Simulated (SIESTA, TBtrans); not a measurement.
# Transport through 13 atomic layers of CdS(001), S-terminated, between Ag(100) leads (relaxed at zero bias, lead layers held), part 2 of 3

Which level of theory is enough for the transmission of 13 atomic layers of CdS(001), S-terminated, between Ag(100) leads (relaxed at zero bias, lead layers held)? The current runs along the third cell vector; the first and last atoms are layers of the leads.

SIESTA 5.4.2 and TBtrans 5.4.2; PBE, numerical atomic orbitals (DZP), PseudoDojo norm-conserving files converted to PSML; other levels are named step by step (the session's first sound run).

So far. Step 2 (Relaxation with the leads held): The path lists 6 of the run's 7 geometries; the energy of the last one is missing from the table. From the first geometry to the last the energy changes by -0.304 eV. Step 3 (The electrode): SIESTA lists orbital radii in bohr. The longest on the lead's atoms, 6.90 bohr, is 3.65 Å, so two such orbitals overlap up to 7.30 Å; the nearest atoms of layers two apart are 10.58 Å apart.

## (4) Self-consistent junction, 0 V, case PBE, DZP, periodic

This step: PBE, numerical atomic orbitals (DZP), PseudoDojo norm-conserving files converted to PSML; periodic run of the junction (SIESTA 5.4.2).

System of this step: 13 atomic layers of CdS(001), S-terminated, between Ag(100) leads as built, then relaxed. The cell holds 39 atoms: 26 Ag, 7 S and 6 Cd. Its edges and angles: a = 4.150 Å, b = 4.150 Å, c = 45.978 Å, α = 90.0°, β = 90.0°, γ = 90.0°. Regions: left electrode layer, 8 atoms (8 Ag); scattering region, 23 atoms (10 Ag, 7 S and 6 Cd); right electrode layer, 8 atoms (8 Ag). The structure's axis is c.

The junction runs as a periodic cell, and its Hamiltonian is saved for the transmission.

DEV.fdf

```
SystemLabel DEV
NumberOfAtoms 39
NumberOfSpecies 3
%block ChemicalSpeciesLabel
  1 47 Ag
  2 16 S
  3 48 Cd
%endblock ChemicalSpeciesLabel
LatticeConstant 1.0 Ang
%block LatticeVectors
  4.150000 0.000000 0.000000
  0.000000 4.150000 0.000000
  0.000000 0.000000 45.978184
%endblock LatticeVectors
AtomicCoordinatesFormat Ang
%block AtomicCoordinatesAndAtomicSpecies
  0.000000 0.000000 1.037500 1
  2.075000 2.075000 1.037500 1
  2.075000 0.000000 3.112500 1
  0.000000 2.075000 3.112500 1
  0.000000 0.000000 5.187500 1
  2.075000 2.075000 5.187500 1
  2.075000 0.000000 7.262500 1
  0.000000 2.075000 7.262500 1
  -0.000000 -0.000000 9.278655 1
  2.075000 2.075000 9.292298 1
  2.075000 0.000000 11.259896 1
  -0.000000 2.075000 11.460159 1
  0.000000 -0.000000 13.060535 2
  2.075000 0.000000 14.567877 3
  2.075000 2.075000 16.015482 2
  -0.000000 2.075000 17.489303 3
  0.000000 -0.000000 18.958757 2
  2.075000 0.000000 20.454812 3
  2.075000 2.075000 21.952181 2
  -0.000000 2.075000 23.449494 3
  -0.000000 -0.000000 24.945578 2
  2.075000 0.000000 26.414767 3
  2.075000 2.075000 27.888493 2
  -0.000000 2.075000 29.335083 3
  -0.000000 -0.000000 30.843268 2
  2.075000 -0.000000 32.443269 1
  0.000000 2.075000 32.644101 1
  -0.000000 -0.000000 34.630026 1
  2.075000 2.075000 34.616809 1
  2.075000 -0.000000 36.667395 1
  0.000000 2.075000 36.665504 1
  0.000000 0.000000 38.715684 1
  2.075000 2.075000 38.715684 1
  2.075000 0.000000 40.790684 1
  0.000000 2.075000 40.790684 1
  0.000000 0.000000 42.865684 1
  2.075000 2.075000 42.865684 1
  2.075000 0.000000 44.940684 1
  0.000000 2.075000 44.940684 1
%endblock AtomicCoordinatesAndAtomicSpecies
XC.Functional GGA
XC.Authors PBE
PAO.BasisSize DZP
PAO.EnergyShift 0.01 Ry
PAO.SplitNorm 0.15
Mesh.Cutoff 300 Ry
ElectronicTemperature 300 K
Spin non-polarized
MaxSCFIterations 200
SCF.MustConverge true
SCF.DM.Tolerance 0.0001
SCF.H.Tolerance 0.001 eV
SCF.Mixer.Method Pulay
SCF.Mixer.Weight 0.05
SCF.Mixer.History 10
WriteMullikenPop 1
%block kgrid.MonkhorstPack
  6 0 0 0.0
  0 6 0 0.0
  0 0 2 0.0
%endblock kgrid.MonkhorstPack
%block TS.Elecs
  Left
  Right
%endblock TS.Elecs
%block TS.Elec.Left
  HS ELEC.TSHS
  DM-init bulk
  chemical-potential Left
  semi-inf-direction -A3
  electrode-position 1
  bulk true
  Eta 0.0001 eV
  Out-of-core true
  tbt.Out-of-core false
%endblock TS.Elec.Left
%block TS.Elec.Right
  HS ELEC.TSHS
  DM-init bulk
  chemical-potential Right
  semi-inf-direction +A3
  electrode-position end -1
  bulk true
  Eta 0.0001 eV
  Out-of-core true
  tbt.Out-of-core false
%endblock TS.Elec.Right
%block TS.ChemPots
  Left
  Right
%endblock TS.ChemPots
%block TS.ChemPot.Left
  mu V/2
  contour.eq
    begin
      C-Left
      T-Left
    end
%endblock TS.ChemPot.Left
%block TS.Contour.C-Left
  part circle
  from -130.0 eV + V/2 to -10 kT + V/2
  points 40
  method g-legendre
%endblock TS.Contour.C-Left
%block TS.Contour.T-Left
  part tail
  from prev to inf
  points 10
  method g-fermi
%endblock TS.Contour.T-Left
%block TS.ChemPot.Right
  mu -V/2
  contour.eq
    begin
      C-Right
      T-Right
    end
%endblock TS.ChemPot.Right
%block TS.Contour.C-Right
  part circle
  from -130.0 eV - V/2 to -10 kT - V/2
  points 40
  method g-legendre
%endblock TS.Contour.C-Right
%block TS.Contour.T-Right
  part tail
  from prev to inf
  points 10
  method g-fermi
%endblock TS.Contour.T-Right
TS.Elecs.Neglect.Principal true
TS.Contours.Eq.Pole 2.5 eV
%block TS.Contours.nEq
  neq
%endblock TS.Contours.nEq
%block TS.Contour.nEq.neq
  part line
  from -|V|/2 - 5 kT to |V|/2 + 5 kT
  delta 0.02 eV
  method mid-rule
%endblock TS.Contour.nEq.neq
Diag.ParallelOverK true
SaveElectrostaticPotential true
DM.UseSaveDM true
SolutionMethod diagon
TS.HS.Save true
```

Launch:

```console
> OMP_NUM_THREADS=1 mpirun -n 4 siesta DEV.fdf > periodic.scf0.out
```

What it wrote:

```text
[set-up: chosen lines alone; mixer, timer, moment and ruler lines and repeats of a warning are left out throughout]
                           *  WELCOME TO SIESTA  *
reinit: Reading from file DEV.fdf
reinit: System Label: DEV
Semicore shell(s) with  8 electrons included in the valence for Ag
Semicore shell(s) with  8 electrons included in the valence for Cd
# WARNING: This information might be incomplete!
siesta: System type = bulk
initatomlists: Number of atoms, orbitals, and projectors:     39   699   702
redata: Spin configuration                          = none
redata: Mesh Cutoff                                 =   300.0000 Ry
redata: Max. number of SCF Iter                     =      200
Total number of electrons:   656.000000
siesta: k-grid: Number of k-points = 46
Attempting to read DM from file... Failed...
InitMesh: MESH = 48 x 48 x 480 = 1105920
InitMesh: Mesh cutoff (required, used) =   300.000   301.218 Ry
[...]
iscf     Eharris(eV)        E_KS(eV)     FreeEng(eV)     dDmax    Ef(eV) dHmax(eV)
   scf:    1  -139388.727412  -140050.253036  -140050.280759  1.541024 -0.565820 98.694189
   scf:    2  -125853.525182  -135986.450844  -135986.495463  0.574053 -1.470824463.977991
   scf:    3  -139760.965214  -140258.645699  -140258.666000  0.441486 -1.098636 40.994506
   scf:    4  -140320.800837  -140297.771736  -140297.786066  0.182964 -1.401158 29.395320
   scf:    5  -140313.490400  -140310.831769  -140310.848025  0.062977 -1.480845 19.034388
   scf:    6  -140389.454538  -140356.989764  -140357.003185  0.385365 -2.074046  9.032156
   scf:    7  -140371.080057  -140368.259426  -140368.273621  0.267946 -2.419621  6.282679
   scf:    8  -140369.055166  -140369.295735  -140369.309396  0.049755 -2.444813  1.639350
   scf:    9  -140369.557993  -140369.434198  -140369.447545  0.010999 -2.436235  1.376442
   scf:   10  -140369.300952  -140369.540259  -140369.552681  0.055659 -2.412913  1.740790
   scf:   11  -140369.658496  -140369.631849  -140369.644794  0.016681 -2.438634  0.638836
   scf:   12  -140369.642910  -140369.642028  -140369.654992  0.004939 -2.450193  0.440182
   scf:   13  -140369.643467  -140369.647305  -140369.660393  0.009595 -2.479936  0.288486
   scf:   14  -140369.649005  -140369.651151  -140369.664165  0.005743 -2.485370  0.161114
   scf:   15  -140369.651522  -140369.652221  -140369.665202  0.004402 -2.498351  0.114638
   scf:   16  -140369.653507  -140369.653017  -140369.665965  0.002421 -2.500266  0.038641
   scf:   17  -140369.653414  -140369.653263  -140369.666184  0.002382 -2.503270  0.051031
   scf:   18  -140369.653416  -140369.653350  -140369.666266  0.000737 -2.505236  0.025595
   scf:   19  -140369.653520  -140369.653440  -140369.666343  0.001211 -2.507361  0.019818
   scf:   20  -140369.653550  -140369.653503  -140369.666392  0.001447 -2.509930  0.008097
   scf:   21  -140369.653508  -140369.653506  -140369.666394  0.000375 -2.510809  0.005984
   scf:   22  -140369.653508  -140369.653507  -140369.666396  0.000096 -2.511022  0.004277
   scf:   23  -140369.653511  -140369.653510  -140369.666399  0.000094 -2.510989  0.001940
   scf:   24  -140369.653510  -140369.653510  -140369.666399  0.000053 -2.511055  0.001249
   scf:   25  -140369.653510  -140369.653510  -140369.666400  0.000012 -2.511038  0.000840
SCF Convergence by DM+H criterion
max |DM_out - DM_in|         :     0.0000115008
max |H_out - H_in|      (eV) :     0.0008400438
SCF cycle converged after 25 iterations
[...]
siesta: E_KS(eV) =          -140369.6535
[...]
Max    0.135332    constrained
[...]
siesta: Final energy (eV):
siesta:  Band Struct. =  -20610.028293
siesta:       Kinetic =   48295.854749
siesta:       Hartree =  273916.751538
siesta:         Edftu =       0.000000
siesta:       Eso     =       0.000000
siesta:    Ext. field =       0.000000
siesta:         Exch. =  -19782.633045
siesta:         Corr. =   -1162.648938
siesta:     Bulk bias =       0.000000
siesta:   Exch.-corr. =  -20945.281983
siesta:  Ion-electron = -599000.585229
siesta:       Ion-ion =  157363.607415
siesta:       Ekinion =       0.000000
siesta: D3 dispersion =       0.000000
siesta:         Total = -140369.653510
siesta:         Fermi =      -2.511038
[...]
WARNING: BASIS_ENTHALPY and BASIS_HARRIS_ENTHALPY files are deprecated. They will be removed in future releases.
[...]
Job completed
Job completed
```

Wall time 7.3 min (4 MPI ranks of Arm Neoverse V1, shared host); peak memory 1.4 GiB.

This step gave:

```yaml
free_energy: -140369.6664 eV
fermi_energy: -2.511 eV
orbitals: 699
lead_step: -0.02251 eV
```

This run is periodic; the leads' self-energies come in only at the next step. Counted from each run's Fermi level, the end layer's on-site energies lie 0.023 eV from those of the bulk electrode, a small step on average.

## (5) Transmission at zero bias, case PBE, DZP, periodic

This step: PBE, numerical atomic orbitals (DZP), PseudoDojo norm-conserving files converted to PSML; Hamiltonian of the periodic cell between leads' self-energies (TBtrans 5.4.2).

T(E) comes from the Green function of the saved Hamiltonian with both leads attached, energy by energy.

TBT.fdf

```
TS.Voltage 0 eV
TBT.HS DEV.TSHS
%block TBT.k
  12 0 0 0.0
  0 12 0 0.0
  0 0 1 0.0
%endblock TBT.k
%block TBT.Contour.line
  from -1.02 eV to 1.02 eV
  delta 0.04 eV
  method mid-rule
%endblock TBT.Contour.line
TBT.T.Bulk true
TBT.DOS.Gf true
TBT.T.Eig 0
TBT.Elecs.Eta 0.0001 eV
%include DEV.fdf
```

Launch:

```console
> OMP_NUM_THREADS=1 mpirun -n 4 tbtrans TBT.fdf > periodic.tbt0.out
```

What it wrote:

```text
[set-up: chosen lines alone; mixer, timer, moment and ruler lines and repeats of a warning are left out throughout]
                           *  WELCOME TO TBtrans  *
reinit: Reading from file TBT.fdf
reinit: System Label: DEV
tbt: Number of transport k-points = 74
tbt: Electronic temperature (reference)             =  300.0000 K
tbt: No applied bias
tbt:           >> Electrodes <<
tbt: >> Left
tbt:   Chemical shift                               =    0.000000 eV
tbt:   Electronic temperature                       =  300.000000 K
tbt:   Electrode self-energy imaginary Eta          =  0.1000E-03 eV
tbt: >> Right
tbt:   Chemical shift                               =    0.000000 eV
tbt:   Electronic temperature                       =  300.000000 K
tbt:   Electrode self-energy imaginary Eta          =  0.1000E-03 eV
ts:              >> TBtrans contour <<
 Left principal cell is perfect!
 Right principal cell is perfect!
Region (23): [A]-device
  [ 9 -- 31 ]
  [ 1 -- 8 ]
  [ 9 -- 14 ]
  [ 32 -- 39 ]
  [ 25 -- 31 ]
Region (5): [TRI] device region
tbt: [memory] sum of electrode and sparse: 11.965 MB
tbt: Estimated file size of DEV.TBT.nc: 10.116 MB
[...]
Currents (ensure entire Fermi function window):
Left -> Right, V [V] / I [A]:  0.00000     V /  0.00000     A
Left -> Right, V [V] / P [W]:  0.00000     V /  0.00000     W
```

Run time: 6.9 min. Hardware: 4 MPI ranks; peak memory 0.23 GiB.

This step gave:

* transmission at the Fermi level: 0.001069
* open channels of the lead: 1.840
* conductance: 0.001106 G₀
* conductance per area: 4.98e11 S/m²
* thermopower: -32.39 μV/K

One spin. Table of transmission by energy, zero at the Fermi level:

| energy (eV) | transmission |
| --- | --- |
| -1.000 | 0.00103 |
| -0.920 | 7.8e-4 |
| -0.800 | 5.5e-4 |
| -0.720 | 4.8e-4 |
| -0.600 | 4.2e-4 |
| -0.520 | 4.0e-4 |
| -0.440 | 4.1e-4 |
| -0.320 | 4.5e-4 |
| -0.240 | 5.2e-4 |
| -0.160 | 6.2e-4 |
| -0.040 | 9.1e-4 |
| 0.000 | 0.00107 |
| 0.040 | 0.00128 |
| 0.160 | 0.00242 |
| 0.240 | 0.00404 |
| 0.320 | 0.00680 |
| 0.440 | 0.0118 |
| 0.520 | 0.0181 |
| 0.600 | 0.0310 |
| 0.720 | 0.0300 |
| 0.800 | 0.0410 |
| 0.840 | 0.0450 |
| 0.920 | 0.0343 |
| 1.000 | 0.0389 |

At the mean Fermi level; k in fractions of b1, b2. Transmission by k, the first 40 of 74 rows:

| k1 | k2 | weight | t |
| --- | --- | --- | --- |
| -0.4167 | 0 | 0.01389 | 8.01e-5 |
| -0.3333 | 0 | 0.01389 | 6.57e-5 |
| -0.25 | 0 | 0.01389 | 8.48e-5 |
| -0.1667 | 0 | 0.01389 | 1.94e-5 |
| -0.08333 | 0 | 0.01389 | 0.009057 |
| 0 | 0 | 0.006944 | 0.1137 |
| 0.5 | 0 | 0.006944 | 6.76e-5 |
| -0.4167 | 0.08333 | 0.01389 | 1.95e-5 |
| -0.3333 | 0.08333 | 0.01389 | 1.79e-5 |
| -0.25 | 0.08333 | 0.01389 | 1.86e-5 |
| -0.1667 | 0.08333 | 0.01389 | 1.25e-5 |
| -0.08333 | 0.08333 | 0.01389 | 5.60e-4 |
| 0 | 0.08333 | 0.01389 | 0.009066 |
| 0.08333 | 0.08333 | 0.01389 | 5.60e-4 |
| 0.1667 | 0.08333 | 0.01389 | 1.25e-5 |
| 0.25 | 0.08333 | 0.01389 | 1.86e-5 |
| 0.3333 | 0.08333 | 0.01389 | 1.79e-5 |
| 0.4167 | 0.08333 | 0.01389 | 1.95e-5 |
| 0.5 | 0.08333 | 0.01389 | 1.72e-5 |
| -0.4167 | 0.1667 | 0.01389 | 9.87e-8 |
| -0.3333 | 0.1667 | 0.01389 | 2.99e-7 |
| -0.25 | 0.1667 | 0.01389 | 4.73e-7 |
| -0.1667 | 0.1667 | 0.01389 | 2.82e-8 |
| -0.08333 | 0.1667 | 0.01389 | 1.25e-5 |
| 0 | 0.1667 | 0.01389 | 1.94e-5 |
| 0.08333 | 0.1667 | 0.01389 | 1.25e-5 |
| 0.1667 | 0.1667 | 0.01389 | 2.82e-8 |
| 0.25 | 0.1667 | 0.01389 | 4.73e-7 |
| 0.3333 | 0.1667 | 0.01389 | 2.99e-7 |
| 0.4167 | 0.1667 | 0.01389 | 9.87e-8 |
| 0.5 | 0.1667 | 0.01389 | 5.53e-8 |
| -0.4167 | 0.25 | 0.01389 | 2.42e-9 |
| -0.3333 | 0.25 | 0.01389 | 1.63e-8 |
| -0.25 | 0.25 | 0.01389 | 1.44e-9 |
| -0.1667 | 0.25 | 0.01389 | 4.73e-7 |
| -0.08333 | 0.25 | 0.01389 | 1.79e-5 |
| 0 | 0.25 | 0.01389 | 8.15e-5 |
| 0.08333 | 0.25 | 0.01389 | 1.79e-5 |
| 0.1667 | 0.25 | 0.01389 | 4.73e-7 |
| 0.25 | 0.25 | 0.01389 | 1.44e-9 |

Mulliken DOS an atom, one spin over height of the atomic layer and energy from the Fermi level.

Ten even steps from '_' (0.001 states/eV) to '@' (0.340 states/eV), each cell a mean:
```
----....__________________....------
----....__________________....::----
----....__________________....::----
----....__________________....::----
----....__________________....::--==
--::..______________________..::----
--::..______________________..::----
==--..______________________..::====
--::..______________________..::----
--::..______________________..::----
--::..______________________..::----
--::::______________________::::----
--::::______________________::::----
--::::______________________::::----
==::::______________________::::----
==::::______________________::::====
--::::______________________::::--==
--::::______________________::::----
--::::______________________::::----
--::--______________________==::----
----%%______________________@@==--::
--==@@______________________@@==----
```
Columns: height of the atomic layer (Å) from 9.29 to 36.7 (not evenly spaced); rows upwards: energy from the Fermi level (eV) from -1 to 1.

One spin. Table of open channels of the lead by energy, zero at the Fermi level:

| energy (eV) | open channels of the lead |
| --- | --- |
| -1.000 | 1.53 |
| -0.960 | 1.56 |
| -0.880 | 1.56 |
| -0.840 | 1.62 |
| -0.800 | 1.67 |
| -0.720 | 1.67 |
| -0.680 | 1.67 |
| -0.640 | 1.67 |
| -0.560 | 1.70 |
| -0.520 | 1.70 |
| -0.440 | 1.76 |
| -0.400 | 1.76 |
| -0.360 | 1.81 |
| -0.280 | 1.78 |
| -0.240 | 1.78 |
| -0.200 | 1.84 |
| -0.120 | 1.84 |
| -0.080 | 1.84 |
| -0.040 | 1.84 |
| 0.000 | 1.84 |
| 0.040 | 1.84 |
| 0.080 | 1.84 |
| 0.120 | 1.78 |
| 0.200 | 1.81 |
| 0.240 | 1.87 |
| 0.280 | 1.92 |
| 0.360 | 1.98 |
| 0.400 | 1.98 |
| 0.440 | 1.87 |
| 0.520 | 1.92 |
| 0.560 | 1.92 |
| 0.640 | 1.92 |
| 0.680 | 1.92 |
| 0.720 | 1.92 |
| 0.800 | 1.98 |
| 0.840 | 1.98 |
| 0.880 | 1.98 |
| 0.960 | 1.92 |
| 1.000 | 1.92 |

One spin; device region. Density of states, device against energy, zero at the Fermi level; read off at these points:

| energy (eV) | density of states, device (states/eV) |
| --- | --- |
| -1.000 | 1.70 |
| -0.960 | 2.09 |
| -0.920 | 2.97 |
| -0.880 | 1.50 |
| -0.840 | 1.72 |
| -0.800 | 1.35 |
| -0.720 | 1.31 |
| -0.680 | 1.30 |
| -0.640 | 1.29 |
| -0.560 | 1.40 |
| -0.520 | 1.38 |
| -0.440 | 1.54 |
| -0.400 | 1.51 |
| -0.360 | 1.48 |
| -0.280 | 1.38 |
| -0.240 | 1.36 |
| -0.200 | 1.40 |
| -0.120 | 1.42 |
| -0.080 | 1.41 |
| -0.040 | 1.41 |
| 0.000 | 1.39 |
| 0.040 | 1.38 |
| 0.080 | 1.36 |
| 0.120 | 1.30 |
| 0.200 | 1.31 |
| 0.240 | 1.36 |
| 0.280 | 1.52 |
| 0.320 | 1.56 |
| 0.360 | 1.53 |
| 0.400 | 1.43 |
| 0.440 | 1.34 |
| 0.520 | 1.48 |
| 0.560 | 1.51 |
| 0.640 | 1.52 |
| 0.680 | 1.50 |
| 0.720 | 1.50 |
| 0.800 | 1.54 |
| 0.840 | 1.54 |
| 0.880 | 1.48 |
| 0.960 | 1.49 |
| 1.000 | 1.52 |

The conductance is 0.00111 G0. The thermopower is negative, since T(E) rises through the Fermi level. A single transverse k-point gives 74 % of T at the Fermi level, so the value hangs on the mesh. By hand: With G0 = 2e²/h = 77.48 µS, G = 0.00111 × 77.48 µS = 0.0857 µS, a resistance of 11.7 MΩ a cell. Mott's formula S = −(π²k²T/3e) d ln T/dE has the factor 7.33 µV/K × eV at 300 K; T(−0.05 eV) = 8.82e-4 and T(+0.05 eV) = 0.001344 give a slope of 4.21 per eV and S ≈ -30.9 µV/K, against -32.4 from the full integral. Per area that is a resistance of 2.01 Ω µm². The largest transmission lies at normal incidence, 0.11.

(Part 2 of 3 ends here.)

[Logs are printed without paths, hosts, clocks, repeated set-up lines and the standing remarks that a program may print on its own settings, such as how far it seeks lower states.]

[Hosts, paths, dates, database ids (printed as entryN), source tags and the programs' standing remarks are cut or masked in the printed files.]

[The hand estimate by Mott's formula is printed only where it lies within 25 % of the full integral.]
